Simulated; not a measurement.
# What went wrong? twisted Janus MoSSe bilayer, 87.80° (78 atoms)

Program: an electronic-structure code. The cell: 26 Mo, 26 S and 26 Se.

input.yaml

```yaml
crystal:
  lattice:
    - [11.6099, 0.0, 0.0]
    - [-5.80495, 10.05447, 0.0]
    - [0.0, 0.0, 21.66]
  atoms:
    - { symbol: Mo, position: [0.1286, 0.17906, 0.35627] }
    - { symbol: S, position: [0.17859, 0.05195, 0.42618] }
    - { symbol: Se, position: [0.17698, 0.05135, 0.27741] }
    - { symbol: Mo, position: [0.20419, 0.4865, 0.35555] }
    - { symbol: S, position: [0.2546, 0.35736, 0.42612] }
    - { symbol: Se, position: [0.25702, 0.35987, 0.27713] }
    - { symbol: Mo, position: [0.28256, 0.79484, 0.35623] }
    - { symbol: S, position: [0.33158, 0.66573, 0.42641] }
    - { symbol: Se, position: [0.33286, 0.66719, 0.27736] }
    - { symbol: Mo, position: [0.35942, 0.10406, 0.35576] }
    - { symbol: S, position: [0.41098, 0.97453, 0.42617] }
    - { symbol: Se, position: [0.41175, 0.97464, 0.27642] }
    - { symbol: Mo, position: [0.43532, 0.40954, 0.35496] }
    - { symbol: S, position: [0.48592, 0.2825, 0.42723] }
    - { symbol: Se, position: [0.48534, 0.28108, 0.27728] }
    - { symbol: Mo, position: [0.51364, 0.71882, 0.35566] }
    - { symbol: S, position: [0.56519, 0.59052, 0.42571] }
    - { symbol: Se, position: [0.5636, 0.59033, 0.27675] }
    [... 54 atom lines left out ...]
    - { symbol: Mo, position: [0.60919, 0.53526, 0.65196] }
    - { symbol: S, position: [0.55823, 0.35387, 0.72383] }
    - { symbol: Se, position: [0.5587, 0.35512, 0.57401] }
    - { symbol: Mo, position: [0.68686, 0.302, 0.65298] }
    - { symbol: S, position: [0.63533, 0.12506, 0.72295] }
    - { symbol: Se, position: [0.6341, 0.12371, 0.57323] }
kpoints:
  mp_grid: { grid: [1, 1, 1] }
hamiltonian:
  xc: pbe
  dispersion: d3bj
  pseudopotentials: { kind: paw, core: large }
scf:
  occupationss: { method: fixed }
  max_iter: 100
output:
  forces: true
```

On the command line:

```console
dft run input.yaml --threads 4 --pin off --max-ram 8192MiB --backend cpu --events-out ev --progress --plain --runs-dir out
```

The log of the run:

```text
Error: YAML parse error: error: line 92 column 3: unknown field `occupationss`, expected one of max_iter, algorithm, n_extra_bands, self_checks, convergence, lower_state_search, omitted_lower_state_checks, lower_solution_reach, mixing, occupations, eigensolver, initial_density, exx
  --> <input>:92:3
   |
90 |   pseudopotentials: { kind: paw, core: large }
91 | scf:
92 |   occupationss: { method: fixed }
   |   ^ unknown field `occupationss`, expected one of max_iter, algorithm, n_extra_bands, self_checks, convergence, lower_state_search, omitted_lower_state_checks, lower_solution_reach, mixing, occupations, eigensolver, initial_density, exx
93 |   max_iter: 100
94 | output:
   |
```

Wall time 0.02 s (4 threads of Arm Neoverse V2, shared host); peak memory 0.022 GiB.

What is at fault here, and what would mend it?

A misspelt key: scf.occupations = "occupationss".

The fix is to spell the key as the program knows it.

The program refused it before any cycle.

[Logs are printed without paths, hosts, clocks, repeated set-up lines and the standing remarks that a program may print on its own settings, such as how far it seeks lower states.]

[Hosts, paths, dates, database ids (printed as entryN), source tags and the programs' standing remarks are cut or masked in the printed files.]
